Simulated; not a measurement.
# Scatterers in a Zr chain started as a zigzag, part 2 of 3

Wanted: T(E), conductance and thermopower of the chain with each of a few defects.

DFT LDA, plane waves, PAW; relaxation of a chain's period (the session's first sound run).

So far. Step 2 (Relaxing the period): The cell's length comes to 3.783 Å with no moment. That is -36 % against the start, more than a small adjustment.

## 3. The wire at its relaxed period

This step: DFT LDA, plane waves, PAW; channels and complex bands of a perfect chain.

At the relaxed period the Bloch states of the perfect chain are found at each energy: those that move forward count the open channels, and those that decay describe how a disturbance dies away inside the wire itself. An energy step of 0.035 eV is under the 0.039 eV that the program asks for its thermal average at 300 K.

input.yaml reads:

```yaml
crystal:
  lattice:
    - [9.0, 0.0, 0.0]
    - [0.0, 7.5, 0.0]
    - [0.0, 0.0, 3.783006175]
  atoms:
    - { symbol: Zr, position: [0.429692892, 0.5, 0.0] }
    - { symbol: Zr, position: [0.570307108, 0.5, 0.5] }
kpoints:
  mp_grid: { grid: [1, 1, 22] }
scf:
  occupations: { method: fermi_dirac, width: 0.05 }
hamiltonian:
  xc: lda
output:
  transmission:
    e_range: [-2, 2]
    de: 0.035
    kmesh: [1, 1]
    reduced_basis: true
    leads: [[0, 0]]
```

The run is started by

```console
$ dft run input.yaml --threads 4 --pin off --max-ram 8192MiB --backend cpu --events-out ev --progress --plain --runs-dir out
```

Numbers of over 12 decimals in the logs are rounded to 6 here.

The program printed:

```text
[...]
Crystal: 2 atoms, lattice volume = 255.353 Å³
Basis set: ecut = 420 eV, 4999 PW (Γ)
Bands: 16, of which v1, the nominal top of the filled ones, is band 12 counted from 1 (11 counted from 0)
Symmetry: 8 space group operations
[...]
k-points: 12 of 22
[...]
SCF iter   1: F=—  HF=-8147.979114 eV  |F-HF|=—  |Δ(HF+E_count)|=         —  Δρ=1.19e-2  dr2=6.25e-1  ethr=1.77e-3  ⟨swp⟩=5.5  Hψ=968  notcnv=0
[...]
SCF iter   7: F=-8147.822337 eV  HF=-8147.822337 eV  |F-HF|=9.48e-9  |Δ(HF+E_count)|=   5.69e-7  Δρ=2.86e-6  dr2=4.66e-8  ethr=4.17e-10  ⟨swp⟩=4.9  Hψ=633  notcnv=0
SCF 1 converged in 7 iterations: F = -8147.822337 eV  dr2 = 4.66e-8
[...]
transmission: 5 of 30 steps passed
transmission: 10 of 30 steps passed
[...]
transmission: 30 of 30 steps passed
SCF converged after 7 iterations
Free energy (F): -8147.822337 eV
[...]
Internal energy: -8147.806946 eV  (E = F + TS)
E sigma→0 (E₀):  -8147.814642 eV
Entropy (-TS):   -0.015390 eV (-7.695 meV/atom)
Fermi energy:    -0.347146 eV
[...]
--- Band table (eV; the first three rows and the last of 12) ---
  k-point 0: bands = [... 8 lower, -2.2331, -2.2004, -1.0123, -0.8806, 0.0149, 0.3369, 0.5380, 0.5873]
  k-point 1: bands = [... 8 lower, -2.2426, -2.2019, -1.0599, -0.8600, 0.0432, 0.3044, 0.6068, 0.6657]
  k-point 2: bands = [... 8 lower, -2.3504, -2.1096, -1.1773, -0.7980, 0.1169, 0.2102, 0.8025, 0.8742]
  k-point 11: bands = [... 8 lower, -1.9975, -1.9975, -1.4979, -1.4979, 0.7719, 0.7719, 1.4172, 1.4172]
--- Transmission ---
  basis      : 595 plane waves across, 5 finite elements along
  points     : 1, standing for a mesh of 1 x 1
  filling    : by the input's occupations and mesh, since the crystals that have channels conduct as metals do. If one of these is a semiconductor, that mesh has misplaced its level
  energies   : 115 from -2.000000 to 1.990000 eV about the Fermi level, 0.035000 eV apart; the leads are filled to 0.000000 eV, and channels, transmission and decay are at -0.005000 eV
  crystal 0  : Zr2, at the sites [0, 0], period 3.7830 Å: whole cells are its period
    offset         : up to 0.0000 Å between an atom of the period and one for which it stands
    filled         : 0.6 meV over the level at which it is neutral
    channels       : 2.000000e0 a spin
    conductance    : 2.2957e14 S/m² at 300 K; may be off by some 0.0 % by where its bands' edges are placed, 0.0 % from the distance to neutral
```

Run time: 22 s. Hardware: 4 threads of Arm Neoverse V2, shared host; peak memory 0.68 GiB; 78 s of CPU time.

Numbers from this step:

```yaml
energy_at_zero_smearing: -8147.8146 eV
channels_at_the_energy_nearest_the_fermi_level_one_spin: 2
conductance_of_the_lead_as_this_run_defines_it: 2.000 G₀
band_gap: 0 eV
```

Open channels of the lead, one spin against energy, zero at the Fermi level:

energy (eV), open channels of the lead, one spin and a bar from the least value:
```
    -2.00       2.00 ######
    -1.90       2.00 ######
    -1.79       2.00 ######
    -1.69       2.00 ######
    -1.58       2.00 ######
    -1.48       2.00 ######
    -1.37       2.00 ######
    -1.23       4.00 ##################
    -1.12       4.00 ##################
    -1.02       4.00 ##################
    -0.92       4.00 ##################
    -0.81       4.00 ##################
    -0.70       2.00 ######
    -0.60       1.00 
    -0.49       2.00 ######
    -0.39       2.00 ######
    -0.28       2.00 ######
    -0.18       2.00 ######
    -0.07       2.00 ######
    -0.01       2.00 ######
     0.07       2.00 ######
     0.17       2.00 ######
     0.28       2.00 ######
     0.38       3.00 ############
     0.48       3.00 ############
     0.59       3.00 ############
     0.69       2.00 ######
     0.80       4.00 ##################
     0.91       5.00 ########################
     1.01       6.00 ##############################
     1.11       6.00 ##############################
     1.22       6.00 ##############################
     1.36       6.00 ##############################
     1.47       6.00 ##############################
     1.57       6.00 ##############################
     1.68       4.00 ##################
     1.78       6.00 ##############################
     1.89       4.00 ##################
     1.99       5.00 ########################
```

The slowest values at each energy, most degenerate partners merged, listed up to 1.5 1/Å. Table of Im kz of the slowest decaying states by energy, zero at the Fermi level:

```tsv
energy (eV)	decay 1 (Å⁻¹)	decay 2 (Å⁻¹)	decay 3 (Å⁻¹)	decay 4 (Å⁻¹)
-2.000	0.143	0.418	0.645	0.845
-1.790	0.0878	0.345	0.596	0.809
-1.615	0.157	0.268	0.553	0.778
-1.405	0.113	0.197	0.496	0.739
-1.195	0.219	0.431	0.697	0.934
-0.985	0.230	0.355	0.652	0.905
-0.810	0.234	0.278	0.613	0.880
-0.600	0.0648	0.0828	0.136	0.233
-0.390	0.0965	0.150	0.226	0.504
-0.215	0.106	0.173	0.215	0.450
-0.005	0.105	0.183	0.193	0.377
0.205	0.0889	0.149	0.180	0.292
0.415	0.0421	0.165	0.208	0.674
0.590	0.0391	0.142	0.156	0.634
0.800	0.0832	0.0940	0.140	0.581
1.010	0.229	0.522	0.563	0.920
1.185	0.281	0.464	0.523	0.894
1.395	0.356	0.469	0.861	0.868
1.605	0.326	0.406	0.827	0.834
1.815	0.179	0.329	0.356	0.791
```

By hand: the program gives 2.2957 × 10^14 S/m² over the cell's cross-section of 67.50 Å² = 6.750 × 10^-19 m², so one cell conducts 1.550 × 10^-4 S. Divided by G0 = 2e²/h = 7.748 × 10^-5 S this is 2.00 G0, a resistance of 6.45 kΩ.

At the computed energy nearest the Fermi level there are 2 channels a spin, and the thermal average gives 2.00 G₀.

## 4. Relaxing the junction

This step: DFT LDA, plane waves, PAW; relaxation of a junction in a chain, ends held.

System of this step: Zr chain started as a zigzag, Cl placed at the side, top site. The cell holds 13 atoms: 12 Zr and 1 Cl. Cell: a = 9.000 Å, b = 7.500 Å, c = 22.698 Å, α = 90.0°, β = 90.0°, γ = 90.0°. Regions: held atoms, 12 atoms (12 Zr); free atoms, 1 atom (1 Cl). Vacuum lies along a and b. The structure's axis is c.

1 atom at the defect is free to relax, while 12 stay where the perfect chain has them, so that the ends still repeat as a lead.

input.yaml reads:

```yaml
crystal:
  lattice:
    - [9.0, 0.0, 0.0]
    - [0.0, 7.5, 0.0]
    - [0.0, 0.0, 22.6980370501]
  atoms:
    - { symbol: Zr, position: [0.429692892, 0.5, 0.0] }
    - { symbol: Zr, position: [0.570307108, 0.5, 0.083333333] }
    - { symbol: Zr, position: [0.429692892, 0.5, 0.166666667] }
    - { symbol: Zr, position: [0.570307108, 0.5, 0.25] }
    - { symbol: Zr, position: [0.429692892, 0.5, 0.333333333] }
    - { symbol: Zr, position: [0.570307108, 0.5, 0.416666667] }
    - { symbol: Zr, position: [0.429692892, 0.5, 0.5] }
    - { symbol: Zr, position: [0.570307108, 0.5, 0.583333333] }
    - { symbol: Zr, position: [0.429692892, 0.5, 0.666666667] }
    - { symbol: Zr, position: [0.570307108, 0.5, 0.75] }
    - { symbol: Zr, position: [0.429692892, 0.5, 0.833333333] }
    - { symbol: Zr, position: [0.570307108, 0.5, 0.916666667] }
    - { symbol: Cl, position: [0.429692892, 0.858253333, 0.5] }
kpoints:
  mp_grid: { grid: [1, 1, 3] }
scf:
  occupations: { method: fermi_dirac, width: 0.05 }
hamiltonian:
  xc: lda
relax:
  constraints: [{ sites: [0, 1, 2, 3, 4, 5, 6, 7, 8, 9, 10, 11] }]
  f_tol: 0.03
  max_steps: 40
```

The program printed:

```text
[...]
Crystal: 13 atoms, lattice volume = 1532.118 Å³
Basis set: ecut = 420 eV, 29957 PW (Γ)
Bands: 91, of which v1, the nominal top of the filled ones, is band 76 counted from 1 (75 counted from 0)
Symmetry: 2 space group operations
[...]
k-points: 2 of 3
[...]
SCF iter   1: F=—  HF=-49934.428565 eV  |F-HF|=—  |Δ(HF+E_count)|=         —  Δρ=1.21e-2  dr2=5.34e0  ethr=1.77e-3  ⟨swp⟩=11.5  Hψ=838  notcnv=0
[...]
SCF iter   8: F=-49933.155417 eV  HF=-49933.155420 eV  |F-HF|=2.79e-6  |Δ(HF+E_count)|=   4.18e-7  Δρ=1.12e-5  dr2=4.23e-6  ethr=1.49e-8  ⟨swp⟩=5.0  Hψ=566  notcnv=0
SCF 1 converged in 8 iterations: F = -49933.155417 eV  dr2 = 4.23e-6
[...]
relax step   1: F+E_penalty+E_count = -49933.15541716 eV  Δ(F+E_penalty+E_count) = +0.000e0 eV  max|allowed force component| = 1.369e0 eV/Å  Δτ_max = 0.0000 Å  (8 SCF iters, dr2 threshold 2.25e-5 eV, accepted)
[...]
SCF iter   5: F=-49933.361127 eV  HF=-49933.361172 eV  |F-HF|=4.45e-5  |Δ(HF+E_count)|=   2.05e-5  Δρ=4.16e-5  dr2=7.10e-5  ethr=6.62e-8  ⟨swp⟩=3.5  Hψ=683  notcnv=0
SCF 2 converged in 5 iterations: F = -49933.361127 eV  dr2 = 7.10e-5
relax step   2: F+E_penalty+E_count = -49933.36112715 eV  Δ(F+E_penalty+E_count) = -2.057e-1 eV  max|allowed force component| = 7.382e-1 eV/Å  Δτ_max = 0.1945 Å  (5 SCF iters, dr2 threshold 1.00e-4 eV, accepted)
SCF iter   1: F=—  HF=-49933.475179 eV  |F-HF|=—  |Δ(HF+E_count)|=         —  Δρ=1.63e-3  dr2=1.25e-1  ethr=1.03e-3  ⟨swp⟩=3.5  Hψ=330  notcnv=0
[...]
SCF iter   6: F=-49933.447889 eV  HF=-49933.447895 eV  |F-HF|=5.56e-6  |Δ(HF+E_count)|=   3.39e-6  Δρ=1.31e-5  dr2=8.74e-6  ethr=2.26e-8  ⟨swp⟩=5.0  Hψ=564  notcnv=0
SCF 3 converged in 6 iterations: F = -49933.447889 eV  dr2 = 8.74e-6
relax step   3: F+E_penalty+E_count = -49933.44788896 eV  Δ(F+E_penalty+E_count) = -8.676e-2 eV  max|allowed force component| = 3.794e-1 eV/Å  Δτ_max = 0.1943 Å  (6 SCF iters, dr2 threshold 3.41e-5 eV, accepted)
[... from here on, the SCF cycles and remarks between the steps are left out ...]
relax step   4: F+E_penalty+E_count = -49933.52208073 eV  Δ(F+E_penalty+E_count) = -7.419e-2 eV  max|allowed force component| = 3.582e-1 eV/Å  Δτ_max = 0.1978 Å  (5 SCF iters, dr2 threshold 3.80e-5 eV, accepted)
relax step   5: F+E_penalty+E_count = -49933.59523181 eV  Δ(F+E_penalty+E_count) = -7.315e-2 eV  max|allowed force component| = 3.502e-1 eV/Å  Δτ_max = 0.1959 Å  (6 SCF iters, dr2 threshold 3.39e-5 eV, accepted)
relax step   6: F+E_penalty+E_count = -49933.66606624 eV  Δ(F+E_penalty+E_count) = -7.083e-2 eV  max|allowed force component| = 3.184e-1 eV/Å  Δτ_max = 0.1938 Å  (5 SCF iters, dr2 threshold 1.00e-4 eV, accepted)
relax step   7: F+E_penalty+E_count = -49933.73285712 eV  Δ(F+E_penalty+E_count) = -6.679e-2 eV  max|allowed force component| = 2.591e-1 eV/Å  Δτ_max = 0.2000 Å  (5 SCF iters, dr2 threshold 8.39e-5 eV, accepted)
relax step   8: F+E_penalty+E_count = -49933.78706137 eV  Δ(F+E_penalty+E_count) = -5.420e-2 eV  max|allowed force component| = 1.824e-1 eV/Å  Δτ_max = 0.2000 Å  (5 SCF iters, dr2 threshold 4.44e-5 eV, accepted)
relax step   9: F+E_penalty+E_count = -49933.82121973 eV  Δ(F+E_penalty+E_count) = -3.416e-2 eV  max|allowed force component| = 8.387e-2 eV/Å  Δτ_max = 0.2000 Å  (6 SCF iters, dr2 threshold 1.65e-5 eV, accepted)
relax step  10: F+E_penalty+E_count = -49933.82952314 eV  Δ(F+E_penalty+E_count) = -8.303e-3 eV  max|allowed force component| = 4.064e-3 eV/Å  Δτ_max = 0.1436 Å  (6 SCF iters, dr2 threshold 1.49e-6 eV, accepted)
[...]
SCF iter   4: F=-49933.829524 eV  HF=-49933.829524 eV  |F-HF|=1.24e-8  |Δ(HF+E_count)|=   8.75e-9  Δρ=7.11e-7  dr2=1.50e-8  ethr=6.62e-11  ⟨swp⟩=4.0  Hψ=511  notcnv=0
SCF 11 converged in 4 iterations: F = -49933.829524 eV  dr2 = 1.50e-8
relax step  11: F+E_penalty+E_count = -49933.82952352 eV  Δ(F+E_penalty+E_count) = -3.740e-7 eV  max|allowed force component| = 4.138e-3 eV/Å  Δτ_max = 0.0000 Å  (4 SCF iters, accepted)
SCF converged after 4 iterations
Free energy (F): -49933.829524 eV
[...]
Internal energy: -49933.720386 eV  (E = F + TS)
E sigma→0 (E₀):  -49933.774955 eV
Entropy (-TS):   -0.109138 eV (-8.395 meV/atom)
Fermi energy:    -0.270976 eV
[...]
--- Forces (eV/Å), atoms counted from 1 ---
  atom   1  Zr    -0.14227032    -0.06739149     0.00000000
  atom   2  Zr     0.03390219     0.02909155     0.03382352
  atom   3  Zr     0.09055686     0.04115559    -0.10375069
  atom   4  Zr    -0.10204129    -0.11669576     0.07639507
  atom   5  Zr    -0.13197973     0.16615132    -0.19300511
  atom   6  Zr     0.62949073     0.08859503    -0.45147156
  atom   7  Zr    -0.90052433    -0.34502925     0.00000000
  atom   8  Zr     0.62949073     0.08859503     0.45147156
  atom   9  Zr    -0.13197973     0.16615132     0.19300511
  atom  10  Zr    -0.10204129    -0.11669576    -0.07639507
  atom  11  Zr     0.09055686     0.04115559     0.10375069
  atom  12  Zr     0.03390219     0.02909155    -0.03382352
  atom  13  Cl     0.00317244    -0.00413841    -0.00000000
  max |Σ_I F_I| component: 2.35e-4 eV/Å
--- Relaxed structure (11 steps of the walk, 11 accepted, 0 SCFs on fresh bases) ---
  F+E_penalty+E_count = -49933.82952352 eV   max|allowed force component| = 4.138e-3 eV/Å
  atoms:
    - { symbol: Zr, position: [0.429692892, 0.500000, 0.0] }
    - { symbol: Zr, position: [0.570307108, 0.500000, 0.083333333] }
    - { symbol: Zr, position: [0.429692892, 0.500000, 0.166667] }
    - { symbol: Zr, position: [0.570307108, 0.500000, 0.250000] }
    - { symbol: Zr, position: [0.429692892, 0.500000, 0.333333] }
    - { symbol: Zr, position: [0.570307108, 0.500000, 0.416667] }
    - { symbol: Zr, position: [0.429692892, 0.500000, 0.500000] }
    - { symbol: Zr, position: [0.570307108, 0.500000, 0.583333] }
    - { symbol: Zr, position: [0.429692892, 0.500000, 0.666667] }
    - { symbol: Zr, position: [0.570307108, 0.500000, 0.750000] }
    - { symbol: Zr, position: [0.429692892, 0.500000, 0.833333] }
    - { symbol: Zr, position: [0.570307108, 0.500000, 0.916667] }
    - { symbol: Cl, position: [0.597131, 0.765690, 0.500000] }
```

Run time: 46 s. Hardware: 4 threads; peak memory 1.4 GiB.

This run has no spin polarisation although its electron count is odd.

The steps of the relaxation:

```tsv
step	energy less that of the first step (eV)	largest force component (eV/Å)
1	0.0000	1.3693
2	-0.2057	0.7382
3	-0.2925	0.3794
4	-0.3667	0.3582
5	-0.4398	0.3502
6	-0.5106	0.3184
7	-0.5774	0.2591
8	-0.6316	0.1824
9	-0.6658	0.0839
10	-0.6741	0.0041
11	-0.6741	0.0041
```

Forces are held to the 2 operations that the run works with; a distortion that breaks them can't arise in this run.

The atoms that moved most (Å):

```tsv
atom	dx	dy	dz	length
Cl13	1.507	-0.694	0.000	1.659
```

Final coordinates:

```
Zr Cl
1.0
     9.00000    0.00000    0.00000
     0.00000    7.50000    0.00000
     0.00000    0.00000   22.69804
Zr Cl
12 1
Cartesian
  3.8672 3.7500 0.0000
  5.1328 3.7500 1.8915
  3.8672 3.7500 3.7830
  5.1328 3.7500 5.6745
  3.8672 3.7500 7.5660
  5.1328 3.7500 9.4575
  3.8672 3.7500 11.3490
  5.1328 3.7500 13.2405
  3.8672 3.7500 15.1320
  5.1328 3.7500 17.0235
  3.8672 3.7500 18.9150
  5.1328 3.7500 20.8065
  5.3742 5.7427 11.3490
```

Numbers from this step:

- energy at zero smearing: -49933.7750 eV

The largest force component on a free atom ends at 0.004 eV/Å, under the limit of 0.03. Cl ends nearest to Zr at 2.50 Å, Zr at 2.76 Å and Zr at 2.76 Å.

(Part 2 of 3 ends here.)

[Logs are printed without paths, hosts, clocks, repeated set-up lines and the standing remarks that a program may print on its own settings, such as how far it seeks lower states.]

[Hosts, paths, dates, database ids (printed as entryN), source tags and the programs' standing remarks are cut or masked in the printed files.]
